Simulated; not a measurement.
**In2O (built on the sites of a database entry of Al2O): following an unstable mode**

Wanted: the energy along a soft mode of In2O (built on the sites of a database entry of Al2O) and the structure at the end.

Calculated with an electronic-structure code; DFT PBE+D4, scalar-relativistic, plane waves, PAW.

The structure was built from a prototype and need not be the compound's stable phase.

## Step 1: Set-up

It takes space group Fm-3m (No. 225, cubic). The conventional cell has a = 6.338 Å, b = 6.338 Å, c = 6.338 Å, α = 90.00°, β = 90.00°, γ = 90.00°. In has 4 O at 2.74 Å nearest. Nearest to O lie 8 In at 2.74 Å. Farther neighbours and most contacts between anions are not listed.

## Step 2: Response at finite wavevector

The cell comes from relaxations at this level that are not shown. Stability and thermal properties need the whole zone. Linear response on a 4×4×4 q mesh gives force constants as far as a supercell of that size would.

Contents of input.yaml:

```yaml
crystal:
  lattice:
    - [0.0, 3.1691648939, 3.1691648939]
    - [3.1691648939, 0.0, 3.1691648939]
    - [3.1691648939, 3.1691648939, 0.0]
  atoms:
    - { symbol: In, position: [0.25, 0.25, 0.25] }
    - { symbol: In, position: [0.75, 0.75, 0.75] }
    - { symbol: O, position: [0.0, 0.0, 0.0] }
kpoints:
  mp_grid: { grid: [12, 12, 12] }
hamiltonian:
  xc: pbe
  dispersion: d4
scf:
  occupations: { method: methfessel_paxton, width: 0.2 }
output:
  eigenvalues: true
phonons:
  method: dfpt
  qmesh: [4, 4, 4]
  temperatures: { t_max: 1000, t_step: 50 }
  qpath:
    path:
      - [[0.0, 0.0, 0.0], [0.5, 0.0, 0.5], [0.625, 0.25, 0.625]]
      - [[0.375, 0.375, 0.75], [0.0, 0.0, 0.0], [0.5, 0.5, 0.5], [0.5, 0.25, 0.75], [0.5, 0.0, 0.5]]
    npoints: 10
```

Run with:

```
dft run input.yaml --threads 8 --pin off --max-ram 14336MiB --backend cpu --events-out ev --progress --plain --runs-dir out
```

Numbers of over 12 decimals in the logs are rounded to 6 here.

What it wrote:

```text
Warning: phonons: the dynamical matrix that this run interpolates holds no multipole term above the dipole-dipole one, and a site of this crystal is no centre of inversion, so its interpolated transverse optical and acoustic branches and sound speeds can stay off near Gamma, and the density of states and the thermodynamics with them. What a run solves at a wave vector of phonons.qpoints, Gamma apart, where the deck admits one, is free of this, and under fd what a larger phonons.supercell samples
Engine: dft, x86_64-unknown-linux-gnu
Pseudopotentials: kind: paw
Pseudopotential: In, paw, valence charge 13, recommended cutoff 420 eV (normal), In.paw
Pseudopotential: O, paw, valence charge 6, recommended cutoff 420 eV (normal), O.paw
Functional definition: PBE
  parameter kappa = 0.804
  parameter beta = 0.066725
  exchange = pbe_x(kappa = kappa, mu = beta*pi^2/3)
  correlation = pbe_c(beta = beta)
Crystal: 3 atoms, lattice volume = 63.660 Å³
Basis set: ecut = 420 eV, 1243 PW (Γ), exchange–correlation on 60×60×60 points (8 copies of the dense FFT grid, shifted against one another)
Bands: 20, of which v1, the nominal top of the filled ones, is band 16 counted from 1 (15 counted from 0)
Symmetry: 48 space group operations
k-points: 72 of 1728
Non-local potential: In, projectors of the file, l = 0: 2, l = 1: 2, l = 2: 2, l = 3: 2
Non-local potential: O, projectors of the file, l = 0: 2, l = 1: 2, l = 2: 1
PAW form: soft (Blöchl's): semilocal exchange-correlation on the pseudo side does not see the compensation charge
PAW one-centre angular grid: In, 590 points (default); XC on 64 Gauss nodes
PAW one-centre angular grid: O, 110 points (default); XC on 64 Gauss nodes
Initial density: superposition of atomic densities (neutral atoms: chi_scale 0, normalization atom), corrected by the library's trained network
Initial wavefunctions: pseudopotential atomic-orbital guess
Functional: x = pbe(κ = 0.804, μ = 0.219515), c = pbe(β = 0.066725)
SCF iter   1: F=—  HF=-11761.941182 eV  |F-HF|=—  |Δ(HF+E_count)|=         —  Δρ=1.98e-3  dr2=4.25e-3  ethr=1.77e-3  ⟨swp⟩=5.2  Hψ=6385  notcnv=0
preconditioner: auto → Kerker (q_TF=auto, 2.433 Å⁻¹)  [metal: Δε(μ)=0.026 eV  Ē_g=14.243 eV  σ=0.200 eV  W_gap=0.11  n_scr=14 (ndim 8)  ℏωp=26.3 eV  f_vac=0.007  D(μ)=1.32/eV (n_scr^D=8)]
SCF iter   2: F=—  HF=-11761.939478 eV  |F-HF|=—  |Δ(HF+E_count)|=   1.70e-3  S|Δr|=    0.00e0  Δρ=1.40e-3  dr2=1.69e-3  ethr=1.33e-5  ⟨swp⟩=2.2  Hψ=2805  notcnv=0
SCF iter   3: F=—  HF=-11761.939737 eV  |F-HF|=—  |Δ(HF+E_count)|=   2.58e-4  S|Δr|=    0.00e0  Δρ=5.48e-4  dr2=4.00e-4  ethr=5.29e-6  ⟨swp⟩=1.1  Hψ=1444  notcnv=0
SCF iter   4: F=—  HF=-11761.939775 eV  |F-HF|=—  |Δ(HF+E_count)|=   3.79e-5  S|Δr|=    0.00e0  Δρ=2.95e-4  dr2=1.28e-4  ethr=1.25e-6  ⟨swp⟩=2.1  Hψ=2478  notcnv=0
SCF iter   5: F=—  HF=-11761.939821 eV  |F-HF|=—  |Δ(HF+E_count)|=   4.64e-5  S|Δr|=    0.00e0  Δρ=9.93e-5  dr2=8.46e-6  ethr=4.01e-7  ⟨swp⟩=2.6  Hψ=2535  notcnv=0
SCF iter   6: F=—  HF=-11761.939825 eV  |F-HF|=—  |Δ(HF+E_count)|=   4.20e-6  S|Δr|=    0.00e0  Δρ=2.21e-5  dr2=4.76e-7  ethr=2.64e-8  ⟨swp⟩=3.0  Hψ=2593  notcnv=0
SCF iter   7: F=—  HF=-11761.939825 eV  |F-HF|=—  |Δ(HF+E_count)|=   2.05e-7  S|Δr|=    0.00e0  Δρ=6.49e-6  dr2=2.31e-8  ethr=1.49e-9  ⟨swp⟩=2.0  Hψ=2523  notcnv=0
SCF iter   8: F=—  HF=-11761.939825 eV  |F-HF|=—  |Δ(HF+E_count)|=   5.83e-9  S|Δr|=    0.00e0  Δρ=2.39e-6  dr2=1.96e-9  ethr=7.22e-11  ⟨swp⟩=2.0  Hψ=2066  notcnv=0
SCF iter   9: F=—  HF=-11761.939825 eV  |F-HF|=—  |Δ(HF+E_count)|=  7.95e-10  S|Δr|=    0.00e0  Δρ=2.11e-7  dr2=1.79e-11  ethr=6.14e-12  ⟨swp⟩=2.0  Hψ=2346  notcnv=0
SCF iter  10: F=-11761.939825 eV  HF=-11761.939825 eV  |F-HF|=5.46e-12  |Δ(HF+E_count)|=  2.36e-11  S|Δr|=    0.00e0  Δρ=2.67e-8  dr2=3.09e-13  ethr=1.00e-12  ⟨swp⟩=5.8  Hψ=6087  notcnv=0
SCF 1 converged in 10 iterations: F = -11761.939825 eV  dr2 = 3.09e-13
  greatest PAW one-centre occupation: 0.983 electrons in one spin orbital (limit 2), on the In atom at site 1 (counted from 0), in its partial waves of l = 2
Initial density: read from a saved state, or passed on in memory by an earlier SCF of this step, an earlier step, the calling program or the single point that the run made first
iter 1 solved again at ethr=9.85e-8 eV; its pass at ethr=3.10e-3 eV (dr2=3.15e-5 eV) is discarded
SCF iter   1: F=—  HF=-11761.939824 eV  |F-HF|=—  |Δ(HF+E_count)|=         —  Δρ=4.54e-7  dr2=6.74e-11  ethr=9.85e-8  ⟨swp⟩=3.1  Hψ=10482  notcnv=0
eigensolver tolerance schedule: the retry pair's looser diagonalisation over-reported the residual by 467744.80 of it (diagonalisation noise at an unbounded share of the residual, at the tolerance the schedule requests for it); recorded, not acted on — ethr = c·dr2/N_el stays at c = 1.0e-1
preconditioner: auto → LDOS  [metal: Δε(μ)=0.026 eV  Ē_g=14.225 eV  σ=0.200 eV  W_gap=0.11  n_scr=14 (ndim 8)  ℏωp=26.3 eV  f_vac=0.016  D(μ)=1.29/eV (n_scr^D=8)  β→1.0]
SCF iter   2: F=—  HF=-11761.939825 eV  |F-HF|=—  |Δ(HF+E_count)|=   8.78e-7  S|Δr|=    0.00e0  Δρ=8.01e-7  dr2=2.44e-10  ethr=1.00e-12  ⟨swp⟩=3.6  Hψ=3681  notcnv=0
SCF iter   3: F=—  HF=-11761.939825 eV  |F-HF|=—  |Δ(HF+E_count)|=  1.16e-10  S|Δr|=    0.00e0  Δρ=2.78e-7  dr2=2.62e-11  ethr=1.00e-12  ⟨swp⟩=2.0  Hψ=2160  notcnv=0
SCF iter   4: F=—  HF=-11761.939825 eV  |F-HF|=—  |Δ(HF+E_count)|=  1.09e-11  S|Δr|=    0.00e0  Δρ=1.89e-7  dr2=1.21e-11  ethr=1.00e-12  ⟨swp⟩=1.0  Hψ=1440  notcnv=0
SCF iter   5: F=-11761.939825 eV  HF=-11761.939825 eV  |F-HF|=5.46e-12  |Δ(HF+E_count)|=  7.28e-12  S|Δr|=    0.00e0  Δρ=4.94e-8  dr2=7.93e-13  ethr=1.00e-12  ⟨swp⟩=2.4  Hψ=3309  notcnv=0
SCF 2 converged in 5 iterations: F = -11761.939825 eV  dr2 = 7.93e-13
phonons: the bands overlap, so this run is a metal and interpolates without the dipole-dipole term. If the crystal is really an insulator or semiconductor, its LO-TO splitting is missing
NSCF: frozen V_eff on 72 k-points
NSCF: frozen V_eff on 163 k-points
DFPT response loops at q = (0, 0, 0) (fractional): preconditioner auto → Kerker (q_TF=auto, 2.433 Å⁻¹) (partly filled bands, converged f_vac=0.016); β = 1.00, the filter's whole step (`scf.mixing.beta` (0.50) is not read by the response loops under this deck's `scf.mixing.preconditioner`; to damp them name `kerker` or `kerker_dos`, under which they read `scf.mixing.beta`, and type it under 1.00, their step now; both keys bind the ground state too); Broyden in place of MSR1
NSCF: frozen V_eff on 1872 k-points
DFPT response loops at q = (0, 0, 0.25) (fractional): mixed as the last ones told, above
NSCF: frozen V_eff on 952 k-points
DFPT response loops at q = (0, 0, -0.5) (fractional): mixed as the last ones told, above
NSCF: frozen V_eff on 1020 k-points
DFPT response loops at q = (0, 0.25, 0.25) (fractional): mixed as the last ones told, above
NSCF: frozen V_eff on 3456 k-points
DFPT response loops at q = (0, 0.25, -0.5) (fractional): mixed as the last ones told, above
NSCF: frozen V_eff on 1872 k-points
DFPT response loops at q = (0, 0.25, -0.25) (fractional): mixed as the last ones told, above
NSCF: frozen V_eff on 560 k-points
DFPT response loops at q = (0, -0.5, -0.5) (fractional): mixed as the last ones told, above
NSCF: frozen V_eff on 1020 k-points
DFPT response loops at q = (0.25, -0.5, -0.25) (fractional): mixed as the last ones told, above
SCF converged after 10 iterations
Stability not checked: this state was not tested for a lower state beside it, because cold or Methfessel-Paxton smearing, or corrected tetrahedra, fill the levels in a way that the test cannot read (fill_not_monotonic; see scf.lower_state_search)
Free energy (F): -11761.939825 eV
Harris-Foulkes:  -11761.939825 eV  (|F-HF|=5.46e-12)
Internal energy: -11761.942175 eV  (E = F + TS)
E sigma→0 (E₀):  -11761.940413 eV
Entropy (-TS):   0.002350 eV (0.783 meV/atom)
Fermi energy:    8.731511 eV
--- Per-component energies (eV) ---
  E_band       = -72.717214
  E_kinetic    = 652.555808
  E_local      = -2574.683497  (includes V_loc(G=0)·N_el)
  E_nonlocal   = 780.398301
  E_hartree    = 995.183132
  E_xc         = -505.744301
  E_vxc        = -293.642357  (∫ρ·V_xc dr)
  E_paw        = -8458.420508  (= ΣΔE_a)
  E_vpaw       = -627.714060  (= ΣTr[D̂ρ^β])
  E_aug_tail   = 0.002338  (compensation charges beyond the density's cutoff)
  E_ewald      = -2650.405780
  E_disp       = -0.827667  (pairwise vdW)
  E_smearing   = 0.002350  (= −TS)
  E_closure    = 0.000000  (closes the sum)
  Σ components = -11761.939825   (vs F -11761.939825, Δ=0.00e0)
--- Band table (eV; the first three rows and the last of 72) ---
  k-point 0: bands = [... 12 lower, 6.2380, 6.2380, 6.2380, 10.5573, 10.6754, 10.6754, 10.6754, 15.5330]
  k-point 1: bands = [... 12 lower, 6.2097, 6.2097, 6.2105, 9.4982, 10.7504, 10.7504, 11.7994, 15.2745]
  k-point 2: bands = [... 12 lower, 6.0433, 6.1365, 6.1365, 8.6939, 10.9478, 10.9478, 12.7020, 14.8039]
  k-point 71: bands = [... 12 lower, 3.3325, 4.7420, 8.3394, 8.3394, 8.8130, 9.2063, 13.5763, 13.5763]
--- Phonons (Γ-DFPT): 2 representative perturbations + reference (Σ response iterations 6) ---
  ASR residual: 3.987e-5 → 0.000e0 eV/Å²; symmetrization residual: 2.646e-6 eV/Å²
  pairwise dispersion correction: d4 (s6 = 1.0, s8 = 0.95948085, s9 = 1.0, a1 = 0.38574991, a2_bohr = 4.80688534), with the weights of each atom's references fixed at the reference crystal's, and the forces and stress that the weights' published response gives there kept as a pressure on the atom's counted neighbours (hamiltonian.dispersion)
  ASR residual per site (eV/Å²): 3.99e-5 3.99e-5 1.03e-5
  Γ frequencies (cm⁻¹): -119.13 -119.13 -119.13 0.00 0.00 0.00 103.03 103.03 103.03
--- Phonons (arbitrary-q DFPT): 8 irreducible q on the 4×4×4 mesh ---
  q = [0.0000, 0.0000, 0.0000] (star 1, of the zone-centre solve; hermiticity 2.17e-6, symmetrization 2.73e-12): -119.13 -119.13 -119.13 -0.00 0.00 0.00 103.03 103.03 103.03
  q = [0.0000, 0.0000, 0.2500] (star 8, 2 solved perturbations on 936 of 1728 k-point pairs; hermiticity 3.20e-6, symmetrization 5.79e-12): -178.00 -158.01 -158.01 29.24 29.24 45.58 95.09 95.09 99.76
  q = [0.0000, 0.0000, -0.5000] (star 4, 2 solved perturbations on 476 of 1728 k-point pairs; hermiticity 8.42e-7, symmetrization 9.46e-11): -277.29 -200.80 -200.80 64.20 64.20 72.07 72.07 76.19 85.01
  q = [0.0000, 0.2500, 0.2500] (star 6, 4 solved perturbations in 1608 linear systems a pass and spin channel, the states on 510 of 1728 k-point pairs; hermiticity 2.08e-6, symmetrization 1.70e-12): -207.39 -207.39 -53.01 -33.49 -33.49 59.24 83.85 110.27 110.27
  q = [0.0000, 0.2500, -0.5000] (star 24, 4 solved perturbations in 5328 linear systems a pass and spin channel, the states on 1728 of 1728 k-point pairs; hermiticity 1.89e-6, symmetrization 7.80e-11): -280.19 -229.74 -214.66 -30.41 -12.50 23.85 103.14 104.67 111.37
  q = [0.0000, 0.2500, -0.2500] (star 12, 4 solved perturbations in 2892 linear systems a pass and spin channel, the states on 936 of 1728 k-point pairs; hermiticity 1.50e-6, symmetrization 1.06e-12): -274.72 -221.96 -175.42 -42.54 61.60 70.82 75.46 81.17 115.26
  q = [0.0000, -0.5000, -0.5000] (star 3, 4 solved perturbations in 886 linear systems a pass and spin channel, the states on 280 of 1728 k-point pairs; hermiticity 1.42e-6, symmetrization 2.45e-10): -285.52 -285.52 -186.52 -56.60 -43.34 -43.34 115.05 115.05 125.21
  q = [0.2500, -0.5000, -0.2500] (star 6, 4 solved perturbations in 1544 linear systems a pass and spin channel, the states on 510 of 1728 k-point pairs; hermiticity 1.44e-6, symmetrization 1.27e-10): -279.70 -279.70 -229.66 -53.82 -45.04 71.66 71.66 118.20 123.03
  sum rule: each row above includes the acoustic sum rule's correction from the zone centre's row sums; it moved no ω² by more than (0.42 cm⁻¹)²
  mesh force constants: q→R imaginary residual 9.12e-18; ASR residual 3.987e-5 → 0.000e0 eV/Å²; symmetrization residual 2.665e-15 eV/Å²
  interpolated dispersion: 62 rows × 9 modes
  density of states and harmonic sums: on the 20×20×20 q-mesh, interpolated from the force constants of a 4×4×4 supercell (no non-analytic term)
  largest difference from the sums on the solved wave vectors: F 3.15e-2 eV, S 4.02e-5 and C_V 8.68e-6 eV/K
  zero-point energy: 0.023256 eV/cell   skipped modes (ω ≤ 0): 1129, of them read as no rigid motion or as one in doubt: 1126 (4.399e0 modes/cell left out, lowest -291.84 cm⁻¹)   left out of the sums: 4.89e-1 of the cell's modes: C_V's classical limit lies that fraction below 3 k_B per atom; for a crystal, a wire or a layer, F and S can be off by more, and a phonons.interpolated_qmesh denser along its periods is the remedy for the sampling
```

Run time: 3.2 min. Hardware: 8 threads of Intel Xeon Platinum 8488C (Sapphire Rapids), shared host; peak memory 5.4 GiB.

Numbers from this step:

* volume per atom: 21.22 Å³
* gap on the k-mesh: 0 eV
* sum-rule residual before enforcement: 3.99e-5 eV/Å²
* lowest frequency on the path: -291.8 cm⁻¹
* point group: m-3m
* highest frequency on the path or at a solved wavevector: 125.2 cm⁻¹
* highest optical mode at the zone centre (no LO-TO term): 103.0 cm⁻¹
* lowest optical zone-centre mode: -119.1 cm⁻¹
* lowest mode on the q mesh (acoustic modes at Γ apart): -285.5 cm⁻¹

Frequencies (cm⁻¹) solved at each irreducible wavevector; negative means imaginary. Frequencies by wavevector, by row:

```csv
q in reciprocal lattice units,star,mode 1,mode 2,mode 3,mode 4,mode 5,mode 6,mode 7,mode 8,mode 9
0 0 0,1,-119.1,-119.1,-119.1,0,0,0,103,103,103
0 0 0.25,8,-178,-158,-158,29.2,29.2,45.6,95.1,95.1,99.8
0 0 -0.5,4,-277.3,-200.8,-200.8,64.2,64.2,72.1,72.1,76.2,85
0 0.25 0.25,6,-207.4,-207.4,-53,-33.5,-33.5,59.2,83.8,110.3,110.3
0 0.25 -0.5,24,-280.2,-229.7,-214.7,-30.4,-12.5,23.9,103.1,104.7,111.4
0 0.25 -0.25,12,-274.7,-222,-175.4,-42.5,61.6,70.8,75.5,81.2,115.3
0 -0.5 -0.5,3,-285.5,-285.5,-186.5,-56.6,-43.3,-43.3,115,115,125.2
0.25 -0.5 -0.25,6,-279.7,-279.7,-229.7,-53.8,-45,71.7,71.7,118.2,123
```

Interpolated from a 4×4×4 q mesh. The phonon branches at the labelled points (cm⁻¹):

```csv
point,branch 1,branch 2,branch 3,branch 4,branch 5,branch 6,branch 7,branch 8,branch 9
Γ,-119,-119,-119,0,0,0,103,103,103
halfway,-207,-207,-53,-34,-34,59,84,110,110
X,-286,-286,-186,-57,-43,-43,115,115,125
halfway,-288,-272,-209,-56,-38,-35,112,113,124
U,-287,-253,-239,-54,-18,19,105,107,121
jump to K,-287,-253,-239,-54,-18,19,105,107,121
halfway,-236,-167,-150,-34,55,64,80,86,112
Γ,-119,-119,-119,0,0,0,103,103,103
halfway,-178,-158,-158,29,29,46,95,95,100
L,-277,-201,-201,64,64,72,72,76,85
halfway,-286,-242,-207,-25,-10,72,73,105,110
W,-280,-280,-230,-54,-45,72,72,118,123
halfway,-291,-259,-227,-56,-44,12,104,117,124
X,-286,-286,-186,-57,-43,-43,115,115,125
```

The phonon branches as a text plot (rows in cm⁻¹):

```
    117 |    *********************                    ***********
     99 |****   *        ****    ***************   ****     ***
     82 |   ****            ******            ******       *
     64 |    ***             ****             **************
     47 |   *              **   ****        ****   **       *
     30 |  *    *          *      ***     ****      **       *
     12 | *               *         **  ****         *
     -5 |**              *           ****             *
    -22 |  ****  *      ***      ****                 **      *
    -40 |    ************   *****                      **********
    -57 |      *    ********                             ********
    -75 |   *
    -92 |  *    *
   -109 | *                         **
   -127 |**      *                *********
   -144 |  *                    **  *      *
   -161 |   *     **           **           *
   -179 |    **     **       **   **        ***
   -196 |             *     *  * *             *******         **
   -214 |      *       *   *                 *     ** ***     *
   -231 |       *       * *  ** *             *      *   *** *
   -248 |        *       **                           **    **
   -266 |         **   **  **  *               **       *  *  *
   -283 |           ***********                  ****************
         Γ           X  U|K            Γ         L        W     X
```

Symmetry leaves 8 wavevectors to solve. The lowest mode among them, the acoustic zeros apart, lies at q = (0, -0.5, -0.5) and is imaginary, 285.5i cm⁻¹, so the energy falls along it. Between them the interpolated path dips to 292i cm⁻¹.

## Step 3: The mode frozen in, largest atomic shift 0 Å

The mode followed lies at q = (0, -0.5, -0.5) with frequency 285.5i cm⁻¹ and is 2-fold degenerate, the softest among the wavevectors solved. At small amplitude the distorted cell has space group no. 59 by a symmetry search on the positions. The undistorted cell that holds it gives the zero of energy on the same k mesh.

System of this step: In2O (built on the sites of a database entry of Al2O). It takes space group Fm-3m (No. 225, cubic). Conventional cell: a = 6.338 Å, b = 6.338 Å, c = 6.338 Å, α = 90.00°, β = 90.00°, γ = 90.00°. Nearest to In lie 4 O at 2.74 Å. Nearest to O lie 8 In at 2.74 Å. Farther neighbours and most contacts between anions are not listed.

Contents of input.yaml:

```yaml
crystal:
  lattice:
    - [0.0, -3.1691648939, -3.1691648939]
    - [0.0, 3.1691648939, -3.1691648939]
    - [6.3383297878, 0.0, 0.0]
  atoms:
    - { symbol: In, position: [0.0, 0.5, 0.75] }
    - { symbol: In, position: [0.5, 0.0, 0.25] }
    - { symbol: In, position: [0.0, 0.5, 0.25] }
    - { symbol: In, position: [0.5, 0.0, 0.75] }
    - { symbol: O, position: [0.0, 0.0, 0.0] }
    - { symbol: O, position: [0.5, 0.5, 0.5] }
kpoints:
  mp_grid: { grid: [8, 8, 6] }
hamiltonian:
  xc: pbe
  dispersion: d4
scf:
  occupations: { method: methfessel_paxton, width: 0.2 }
output:
  forces: true
  stress: true
  eigenvalues: true
```

What it wrote:

```text
[...]
Crystal: 6 atoms, lattice volume = 127.319 Å³
Basis set: ecut = 420 eV, 2477 PW (Γ), exchange–correlation on 60×60×90 points (8 copies of the dense FFT grid, shifted against one another)
Bands: 39, of which v1, the nominal top of the filled ones, is band 32 counted from 1 (31 counted from 0)
Symmetry: 32 space group operations
[...]
k-points: 60 of 384
[...]
k-point 0: bands = [... 28 lower, 6.2444, 6.7754, 7.1032, 8.7999, 10.5566, 10.6747, 10.6747, 10.6757, ... 3 higher]
  k-point 1: bands = [... 28 lower, 6.3101, 6.8706, 7.0850, 9.0639, 9.3705, 10.6932, 10.6932, 11.2018, ... 3 higher]
  k-point 2: bands = [... 28 lower, 6.4900, 6.9613, 7.1614, 8.3914, 9.8725, 10.7641, 10.7641, 11.0633, ... 3 higher]
  k-point 59: bands = [... 28 lower, 8.3425, 8.3425, 8.3425, 8.3425, 8.8128, 8.8128, 9.2092, 9.2092, ... 3 higher]
[key lines of the parts left out:]
SCF converged after 7 iterations
Free energy (F): -23523.880884 eV
Fermi energy:    8.733556 eV
P = ⅓ Tr σ = -0.0099 GPa (-0.099 kbar)
```

Wall time 1.4 s (8 threads); peak memory 0.72 GiB; 10 s of CPU time.

This step gave:

- pressure: -0.009874 GPa
- energy from the undistorted cell: 0 meV/atom

The run ends at a pressure of -0.01 GPa.

(Continued in part 2 of 3.)

[Logs are printed without paths, hosts, clocks, repeated set-up lines and the standing remarks that a program may print on its own settings, such as how far it seeks lower states.]

[Hosts, paths, dates, database ids (printed as entryN), source tags and the programs' standing remarks are cut or masked in the printed files.]
